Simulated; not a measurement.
# TiRe in the B2 ordering: electron–phonon coupling and resistivity, part 2 of 4

Each step names its level of theory.

So far. Step 2 (Rough relaxation): The largest force is now zero by symmetry and the largest stress component 0.17 GPa. Step 3 (Relaxing cell and atoms): The largest force is now zero by symmetry and the largest stress component 9.8e-4 GPa, small enough for phonons. The relaxed cell has a = 3.083 Å (conventional setting).

The structure was built from a prototype and need not be the compound's stable phase.

### 4. Phonons by linear response: q 2×2×2, k 6×6×6

Level of this step: DFT PBEsol, scalar-relativistic, plane waves, PAW.

Before any scattering is computed, the phonons show whether the structure is a minimum.

input.yaml reads:

```yaml
crystal:
  lattice:
    - [3.0834808876, 0.0, 0.0]
    - [0.0, 3.0834808876, 0.0]
    - [0.0, 0.0, 3.0834808876]
  atoms:
    - { symbol: Re, position: [0.0, 0.0, 0.0] }
    - { symbol: Ti, position: [0.5, 0.5, 0.5] }
kpoints:
  mp_grid: { grid: [6, 6, 6] }
hamiltonian:
  xc: pbesol
scf:
  occupations: { method: methfessel_paxton, width: 0.2 }
output:
  eigenvalues: true
phonons:
  method: dfpt
  qmesh: [2, 2, 2]
  temperatures: { t_max: 1000, t_step: 50 }
  qpath:
    path:
      - [[0.0, 0.0, 0.0], [0.0, 0.5, 0.0], [0.5, 0.5, 0.0], [0.0, 0.0, 0.0], [0.5, 0.5, 0.5], [0.0, 0.5, 0.0]]
      - [[0.5, 0.5, 0.5], [0.5, 0.5, 0.0]]
    npoints: 10
```

On the command line:

```bash
$ dft run input.yaml --threads 4 --pin off --max-ram 8192MiB --backend cpu --events-out ev --progress --plain --runs-dir out
```

Numbers of over 12 decimals in the logs are rounded to 6 here.

Output:

```text
[...]
Crystal: 2 atoms, lattice volume = 29.317 Å³
Basis set: ecut = 420 eV, 587 PW (Γ), exchange–correlation on 48×48×48 points (8 copies of the dense FFT grid, shifted against one another)
Bands: 18, of which v1, the nominal top of the filled ones, is band 14 counted from 1 (13 counted from 0)
Symmetry: 48 space group operations
k-points: 20 of 216
[...]
SCF iter   1: F=—  HF=-13211.980540 eV  |F-HF|=—  |Δ(HF+E_count)|=         —  Δρ=1.11e-2  dr2=5.32e-2  ethr=1.77e-3  ⟨swp⟩=4.5  Hψ=1435  notcnv=0
[...]
SCF iter   8: F=-13211.974599 eV  HF=-13211.974599 eV  |F-HF|=1.82e-12  |Δ(HF+E_count)|=  5.57e-10  S|Δr|=    0.00e0  Δρ=2.24e-7  dr2=5.42e-12  ethr=1.00e-12  ⟨swp⟩=4.2  Hψ=1850  notcnv=0
SCF 1 converged in 8 iterations: F = -13211.974599 eV  dr2 = 5.42e-12
[...]
phonons: the bands overlap, so this run is a metal and interpolates without the dipole-dipole term. If the crystal is really an insulator or semiconductor, its LO-TO splitting is missing
NSCF: frozen V_eff on 20 k-points
[...]
DFPT response loops at q = (0, 0, 0) (fractional): preconditioner auto → Kerker (q_TF=auto, 2.691 Å⁻¹) (partly filled bands, converged f_vac=0.000); β = 1.00, the filter's whole step (`scf.mixing.beta` (0.50) is not read by the response loops under this deck's `scf.mixing.preconditioner`; to damp them name `kerker` or `kerker_dos`, under which they read `scf.mixing.beta`, and type it under 1.00, their step now; both keys bind the ground state too); Broyden in place of MSR1
[...]
SCF converged after 8 iterations
Stability not checked: this state was not tested for a lower state beside it, because cold or Methfessel-Paxton smearing, or corrected tetrahedra, fill the levels in a way that the test cannot read (fill_not_monotonic; see scf.lower_state_search)
Free energy (F): -13211.974599 eV
[...]
Internal energy: -13211.984786 eV  (E = F + TS)
E sigma→0 (E₀):  -13211.977146 eV
Entropy (-TS):   0.010186 eV (5.093 meV/atom)
Fermi energy:    19.505461 eV
[...]
--- Band table (eV; the first three rows and the last of 20) ---
  k-point 0: bands = [... 10 lower, 15.0960, 19.4405, 19.4405, 19.4405, 22.4710, 22.4710, 24.4532, 24.4532]
  k-point 1: bands = [... 10 lower, 15.5588, 19.3457, 19.3457, 19.6912, 21.8045, 22.7050, 23.2135, 23.2135]
  k-point 2: bands = [... 10 lower, 16.5076, 19.2300, 19.2300, 20.3096, 20.3841, 21.6190, 21.6190, 23.0560]
  k-point 19: bands = [... 10 lower, 16.8808, 18.7830, 18.7830, 18.7830, 22.7149, 22.7149, 23.3770, 23.3770]
--- Phonons (Γ-DFPT): 2 representative perturbations + reference (Σ response iterations 6) ---
  ASR residual: 1.175e-4 → 0.000e0 eV/Å²; symmetrization residual: 3.867e-6 eV/Å²
  ASR residual per site (eV/Å²): 1.17e-4 1.47e-5
  Γ frequencies (cm⁻¹): 0.00 0.00 0.00 287.50 287.50 287.50
--- Phonons (arbitrary-q DFPT): 4 irreducible q on the 2×2×2 mesh ---
  q = [0.0000, 0.0000, 0.0000] (star 1, of the zone-centre solve; hermiticity 6.68e-7, symmetrization 9.49e-13): 0.00 0.00 0.00 287.50 287.50 287.50
  q = [0.0000, 0.0000, -0.5000] (star 3, 4 solved perturbations in 208 linear systems a pass and spin channel, the states on 64 of 216 k-point pairs; hermiticity 1.51e-14, symmetrization 9.22e-13): 126.83 126.83 167.97 188.69 188.69 343.63
[...]
q = [-0.5000, -0.5000, -0.5000] (star 1, 2 solved perturbations on 40 of 216 k-point pairs; hermiticity 4.02e-14, symmetrization 1.52e-12): 165.26 165.26 165.26 311.56 311.56 311.56
  sum rule: each row above includes the acoustic sum rule's correction from the zone centre's row sums; it moved no ω² by more than (0.41 cm⁻¹)²
  mesh force constants: q→R imaginary residual 1.54e-17; ASR residual 1.175e-4 → 0.000e0 eV/Å²; symmetrization residual 4.885e-15 eV/Å²
  interpolated dispersion: 62 rows × 6 modes
  density of states and harmonic sums: on the 20×20×20 q-mesh, interpolated from the force constants of a 2×2×2 supercell (no non-analytic term)
  largest difference from the sums on the solved wave vectors: F 7.33e-2 eV, S 1.06e-4 and C_V 3.23e-5 eV/K
  zero-point energy: 0.077009 eV/cell   skipped modes (ω ≤ 0): 3   left out of the sums: 6.25e-5 of the cell's modes: C_V's classical limit lies that fraction below 3 k_B per atom; for a crystal, a wire or a layer, F and S can be off by more, and a phonons.interpolated_qmesh denser along its periods is the remedy for the sampling
```

Elapsed: 7.5 s, on 4 threads of Intel Xeon Platinum 8488C (Sapphire Rapids), shared host; peak memory 0.56 GiB.

This step gave:

```yaml
zero_point_energy: 0.07701 eV/cell
share_of_imaginary_modes_in_the_plain_interpolation_between_solved_wavevectors: 0
highest_frequency_solved_or_plainly_interpolated: 343.6 cm⁻¹
debye_temperature_second_moment: 412 K
```

Solved on the 2×2×2 mesh alone; all other wavevectors are interpolated. Phonon branches along the path, in cm⁻¹:

```csv
point,branch 1,branch 2,branch 3,branch 4,branch 5,branch 6
Γ,0,0,0,288,288,288
halfway,67,67,124,250,250,315
X,127,127,168,189,189,344
halfway,136,146,146,227,264,328
M,140,140,163,260,314,314
halfway,101,109,147,241,280,299
Γ,0,0,0,288,288,288
halfway,128,128,151,275,286,286
R,165,165,165,312,312,312
halfway,145,149,156,270,279,320
X,127,127,168,189,189,344
jump to R,165,165,165,312,312,312
halfway,153,153,164,287,313,313
M,140,140,163,260,314,314
```

The phonon branches as a text plot (rows in cm⁻¹):

```
    336 |     ******                                  ****
    322 |    *      ***                            ***
    308 |   *         *******              ********       *******
    293 |***         *    *  *******     ***      **        **
    279 |***        *      ******* ******          **
    265 |              *       *     ***            **        ***
    251 |   *      * ** **    *                      *
    236 |    *      *     ****                        *
    222 |     *   **                                   *
    208 |         *                                    *
    193 |      ***                                      **
    179 |
    165 |      ***    ***                   ********    *********
    150 |     *   ****   *****         *****      ******    ***
    136 |    *    ******** ** *                      ****      **
    122 |   *  ***        ***        ** *               **
    107 |                    * *       *
     93 |     *                     *
     79 |  * *                * *    **
     64 |   *                  *
     50 | *                     *  **
     36 |  *                    **
     21 |**                      * *
      7 |*                        *
         Γ      X      M          Γ            R        X|R     M
```

Lowest modes at the softest wavevector of the mesh. Modes at q = (0.500, 0.000, 0.000), with each element's share of the kinetic energy:

```csv
mode,frequency (cm⁻¹),Re %,Ti %
1,126.8,100,0
2,126.8,100,0
3,168.0,100,0
4,188.7,0,100
5,188.7,0,100
6,343.6,0,100
```

Displacements in mode 1 (126.8 cm⁻¹), the largest set to 1, in the home cell:
```
Re1  0.00 -0.40  1.00
Ti2  0.00  0.00  0.00
```

Displacements in mode 4 (188.7 cm⁻¹), the largest set to 1, in the home cell:
```
Re1  0.00  0.00  0.00
Ti2  0.00  1.00 -0.25
```

Among the solved wavevectors the lowest mode, translations apart, is 127 cm⁻¹, so these are real on this k mesh.

### 5. Coupling and resistivity: q 2×2×2, k 6×6×6, scattering 8×8×8

A first run on coarse meshes.

input.yaml: that of step 4 with these lines changed.

```diff
@@ -25 +25,5 @@
     npoints: 10
+  electrical_resistivity:
+    mesh: [8, 8, 8]
+    temperatures: [20.0, 50.0, 77.0, 100.0, 150.0, 200.0, 300.0, 400.0, 600.0, 800.0]
+  electron_occupations: "off"
```

Output:

```text
[...]
Crystal: 2 atoms, lattice volume = 29.317 Å³
Basis set: ecut = 420 eV, 587 PW (Γ), exchange–correlation on 48×48×48 points (8 copies of the dense FFT grid, shifted against one another)
Bands: 18, of which v1, the nominal top of the filled ones, is band 14 counted from 1 (13 counted from 0)
Symmetry: 48 space group operations
k-points: 20 of 216
[...]
SCF iter   1: F=—  HF=-13211.980540 eV  |F-HF|=—  |Δ(HF+E_count)|=         —  Δρ=1.11e-2  dr2=5.32e-2  ethr=1.77e-3  ⟨swp⟩=4.5  Hψ=1435  notcnv=0
[...]
SCF iter   8: F=-13211.974599 eV  HF=-13211.974599 eV  |F-HF|=1.82e-12  |Δ(HF+E_count)|=  5.57e-10  S|Δr|=    0.00e0  Δρ=2.24e-7  dr2=5.42e-12  ethr=1.00e-12  ⟨swp⟩=4.2  Hψ=1850  notcnv=0
SCF 1 converged in 8 iterations: F = -13211.974599 eV  dr2 = 5.42e-12
[...]
SCF iter   1: F=—  HF=-13211.980540 eV  |F-HF|=—  |Δ(HF+E_count)|=         —  Δρ=1.11e-2  dr2=5.32e-2  ethr=1.77e-3  ⟨swp⟩=4.5  Hψ=1435  notcnv=0
[...]
SCF iter   8: F=-13211.974599 eV  HF=-13211.974599 eV  |F-HF|=1.82e-12  |Δ(HF+E_count)|=  5.57e-10  S|Δr|=    0.00e0  Δρ=2.23e-7  dr2=5.42e-12  ethr=1.00e-12  ⟨swp⟩=1.9  Hψ=1170  notcnv=0
SCF 2 converged in 8 iterations: F = -13211.974599 eV  dr2 = 5.42e-12
[...]
SCF converged after 8 iterations
[...]
Free energy (F): -13211.974599 eV
[...]
Internal energy: -13211.984786 eV  (E = F + TS)
E sigma→0 (E₀):  -13211.977146 eV
Entropy (-TS):   0.010186 eV (5.093 meV/atom)
Fermi energy:    19.505461 eV
[...]
--- Band table (eV; the first three rows and the last of 20) ---
  k-point 0: bands = [... 10 lower, 15.0960, 19.4405, 19.4405, 19.4405, 22.4710, 22.4710, 24.4532, 24.4532]
  k-point 1: bands = [... 10 lower, 15.5588, 19.3457, 19.3457, 19.6912, 21.8045, 22.7050, 23.2135, 23.2135]
  k-point 2: bands = [... 10 lower, 16.5076, 19.2300, 19.2300, 20.3096, 20.3841, 21.6190, 21.6190, 23.0560]
  k-point 19: bands = [... 10 lower, 16.8808, 18.7830, 18.7830, 18.7830, 22.7149, 22.7149, 23.3770, 23.3770]
[...]
ASR residual: 1.193e-4 → 0.000e0 eV/Å²; symmetrization residual: 3.050e-7 eV/Å²
  ASR residual per site (eV/Å²): 1.19e-4 1.27e-5
  Γ frequencies (cm⁻¹): 0.00 0.00 0.00 287.50 287.50 287.50
--- Phonons (arbitrary-q DFPT): 4 irreducible q on the 2×2×2 mesh ---
[...]
interpolated dispersion: 62 rows × 6 modes
[...]
--- Electrical resistivity: potentials and phonons of a 2×2×2 supercell ---
  scattering by harmonic phonons alone, with no dipole-dipole term; scattering by other electrons, impurities, surfaces and spin disorder is left out, and so is spin–orbit coupling
  the resistivity is that of a variational response, whose dependence on the energy is improved iteratively
  at the Fermi level of each mesh (of a tensor a third of its trace):
           mesh   spin    states/(eV spin)  plasma energy (eV)         λ      λ_tr    ħω_log (meV)
          8×8×8                     2.1541              7.8654    0.5152    0.8825          18.281
          4×4×4                     0.6748              5.9587    0.3095    0.3239          21.862
  resistivity on the deck's mesh, µΩ·cm:
     T (K)       trace/3  mesh converged            xx            yy            zz    lowest order   relaxation time
     20.00     3.3391e-3              no     3.3391e-3     3.3391e-3     3.3391e-3       8.2295e-3         4.9877e-3
     50.00     1.8340e-1              no     1.8340e-1     1.8340e-1     1.8340e-1       2.6632e-1         2.0076e-1
     77.00     6.4574e-1              no     6.4574e-1     6.4574e-1     6.4574e-1       8.0332e-1         6.9414e-1
    100.00      1.1764e0              no      1.1764e0      1.1764e0      1.1764e0        1.3715e0          1.2572e0
    150.00      2.4769e0              no      2.4769e0      2.4769e0      2.4769e0        2.7055e0          2.6223e0
    200.00      3.7794e0              no      3.7794e0      3.7794e0      3.7794e0        4.0362e0          3.9816e0
    300.00      6.2766e0              no      6.2766e0      6.2766e0      6.2766e0        6.6262e0          6.5869e0
    400.00      8.6900e0              no      8.6900e0      8.6900e0      8.6900e0        9.2109e0          9.1067e0
    600.00      1.3487e1              no      1.3487e1      1.3487e1      1.3487e1        1.4584e1          1.4117e1
    800.00      1.8315e1              no      1.8315e1      1.8315e1      1.8315e1        2.0212e1          1.9160e1
  mean free path at 20 K (of a tensor a third of its trace): 24719 nm by what each carries, 18344 by the Fermi surface alone
  Hall coefficient in a weak field at 20 K (a third of the trace): 5.821e-11 m³/C (how far it moves between the two finest meshes is not known); by each state's relaxation time: 2.295e-11 m³/C; by a constant relaxation time: 1.016e-10 m³/C
[...]
the resistivity times a path that all electrons share, by the Fermi surface of the deck's mesh alone (a third of the trace): 6.125e-16 Ω·m²
  not converged in the mesh (λ; λ_tr; the resistivity at 20 K by 28.50 %; the resistivity at 50 K by 79.93 %; the resistivity at 77 K by 77.49 %; the resistivity at 100 K by 78.21 %; the resistivity at 150 K by 76.57 %; the resistivity at 200 K by 74.37 %; the resistivity at 300 K by 76.45 %; the resistivity at 400 K by 76.10 %; the resistivity at 600 K by 77.90 %; the resistivity at 800 K by 78.82 %): between neighb [...]
  vibrations of 8 cells: unjudged by the run; compare a larger repeat
  the changes of the potential over all sites missed a rigid shift's by 0.00 % (the site terms' by 0.01 %)
  between the force constants' wavevectors the phonons are obtained by Fourier interpolation alone: phonons.electron_occupations is off
```

The job ended after 18 s (4 threads; peak memory 0.66 GiB; 59 s of CPU time).

This step gave:

| Quantity | Value |
| --- | --- |
| resistivity at 300 K | 6.277 μΩ cm |
| coupling constant λ | 0.5152 |
| density of states at the Fermi level | 2.154 states/eV a spin and cell |
| log mean phonon energy ħω_log | 18.28 meV |
| transport coupling constant λ_tr | 0.8825, 0.8825, 0.8825 (xx, yy, zz) |
| Drude plasma energy | 7.865, 7.865, 7.865 eV (xx, yy, zz) |
| resistivity times mean free path | 6.125, 6.125, 6.125 × 10⁻¹⁶ Ω m² (xx, yy, zz) |
| second-moment phonon energy ħω₂ | 24.11 meV, from the broadened α²F curve |
| coupling λ by branch | 0.175, 0.0993, 0.0499, 0.0542, 0.0819, 0.055 (branches by rank of frequency) |

The Eliashberg function α²F has structure finer than the step of the table below, so its rows give means over 1 meV, whole bins alone (the curve runs from 0.166 to 42.4 meV). Peaks (meV: height): α²F 18.8: 0.608, 31.5: 0.330, 37.4: 0.408, 38.8: 0.554; α²F tr 18.8: 1.18, 31.5: 0.788, 37.4: 1.29, 38.8: 1.02.

The Eliashberg function α²F by phonon energy; means over each step:

```csv
phonon energy (meV),α²F,α²F tr
1,6.7e-5,0
2,8.2e-4,1.0e-4
3,0.00381,5.2e-4
4,0.0129,0.00176
5,0.0300,0.00450
6,0.0398,0.00712
7,0.0397,0.00984
8,0.0344,0.0143
9,0.0319,0.0236
10,0.0345,0.0423
11,0.0465,0.0745
12,0.0645,0.113
13,0.0882,0.158
14,0.127,0.215
15,0.183,0.276
16,0.292,0.390
17,0.342,0.446
18,0.421,0.829
19,0.415,0.831
20,0.123,0.278
21,0.00539,0.00868
22,0,0
23,1.0e-5,4.0e-5
24,0.00258,0.00550
25,0.0210,0.0428
26,0.0521,0.105
27,0.0845,0.168
28,0.131,0.254
29,0.173,0.338
30,0.230,0.481
31,0.291,0.665
32,0.241,0.558
33,0.169,0.390
34,0.178,0.442
35,0.136,0.381
36,0.134,0.393
37,0.235,0.725
38,0.313,0.820
39,0.436,0.784
40,0.218,0.306
41,0.156,0.248
```

Resistivity, by row:

```csv
T (K),ρ_xx (μΩ cm),ρ_yy,ρ_zz,"ρ by Ziman's lowest order, mean","ρ by relaxation times, mean",within 2 % of the coarser mesh
20,0.003339,0.003339,0.003339,0.008229,0.004988,no
50,0.1834,0.1834,0.1834,0.2663,0.2008,no
77,0.6457,0.6457,0.6457,0.8033,0.6941,no
100,1.176,1.176,1.176,1.371,1.257,no
150,2.477,2.477,2.477,2.705,2.622,no
200,3.779,3.779,3.779,4.036,3.982,no
300,6.277,6.277,6.277,6.626,6.587,no
400,8.69,8.69,8.69,9.211,9.107,no
600,13.49,13.49,13.49,14.58,14.12,no
800,18.32,18.32,18.32,20.21,19.16,no
```

By its own test the run is not converged in the mesh. λ = 0.515 and 6.28 μΩ cm at 300 K. The run's own test puts 76 % between its two finest meshes on the component of the resistivity at 300 K that moves most, so it is not converged. By the run's own test λ moves by 40 % between its two finest scattering meshes.

### 6. Resistivity: q 2×2×2, k 8×8×8, scattering 12×12×12

The next rung changes the k mesh of the density and its response; the scattering mesh, which samples the Fermi surface.

input.yaml: that of step 5 with these lines changed.

```diff
@@ -9,3 +9,3 @@
 kpoints:
-  mp_grid: { grid: [6, 6, 6] }
+  mp_grid: { grid: [8, 8, 8] }
 hamiltonian:
@@ -26,4 +26,3 @@
   electrical_resistivity:
-    mesh: [8, 8, 8]
+    mesh: [12, 12, 12]
     temperatures: [20.0, 50.0, 77.0, 100.0, 150.0, 200.0, 300.0, 400.0, 600.0, 800.0]
-  electron_occupations: "off"
```

Output:

```text
[...]
Crystal: 2 atoms, lattice volume = 29.317 Å³
Basis set: ecut = 420 eV, 587 PW (Γ), exchange–correlation on 48×48×48 points (8 copies of the dense FFT grid, shifted against one another)
Bands: 18, of which v1, the nominal top of the filled ones, is band 14 counted from 1 (13 counted from 0)
Symmetry: 48 space group operations
k-points: 35 of 512
[...]
400.00      8.3423e0              no      8.3423e0      8.3423e0      8.3423e0        8.8865e0          8.8333e0
    600.00      1.2919e1              no      1.2919e1      1.2919e1      1.2919e1        1.4071e1          1.3668e1
    800.00      1.7529e1              no      1.7529e1      1.7529e1      1.7529e1        1.9519e1          1.8536e1
[...]
vibrations of 8 cells: unjudged by the run; compare a larger repeat
[...]
[key lines of the parts left out:]
SCF converged after 8 iterations
Free energy (F): -13211.917620 eV
Fermi energy:    19.442020 eV
```

Wall time 32 s (4 threads); peak memory 0.74 GiB.

Numbers from this step:

* zero point energy: 0.07497 eV/cell
* highest frequency, solved or plainly interpolated: 337.4 cm⁻¹
* Debye temperature (second moment): 403 K
* resistivity at 300 K: 6.032 μΩ cm
* coupling constant λ: 0.3117
* density of states at the Fermi level: 0.6287 states/eV a spin and cell
* log mean phonon energy ħω_log: 20.07 meV
* transport coupling constant λ_tr: 0.3085, 0.3085, 0.3085 (xx, yy, zz)
* Drude plasma energy: 7.642, 7.642, 7.642 eV (xx, yy, zz)
* resistivity times mean free path: 6.469, 6.469, 6.469 × 10⁻¹⁶ Ω m² (xx, yy, zz)
* second-moment phonon energy ħω₂: 24.34 meV, from the broadened α²F curve
* coupling λ by branch: 0.0732, 0.0682, 0.0531, 0.0421, 0.0427, 0.0323 (branches by rank of frequency)

By its own test the run is not converged in the mesh. λ = 0.312 and 6.03 μΩ cm at 300 K, against 0.515 and 6.28 in the run with q 2×2×2, k 6×6×6, scattering 8×8×8 (-39.5 % and -3.9 %). The run's own test puts 38 % between its two finest meshes on the component of the resistivity at 300 K that moves most, more than that change. By the run's own test λ moves by 65 % between its two finest scattering meshes.

(Continued in part 3 of 4.)

[Logs are printed without paths, hosts, clocks, repeated set-up lines and the standing remarks that a program may print on its own settings, such as how far it seeks lower states.]

[Hosts, paths, dates, database ids (printed as entryN), source tags and the programs' standing remarks are cut or masked in the printed files.]
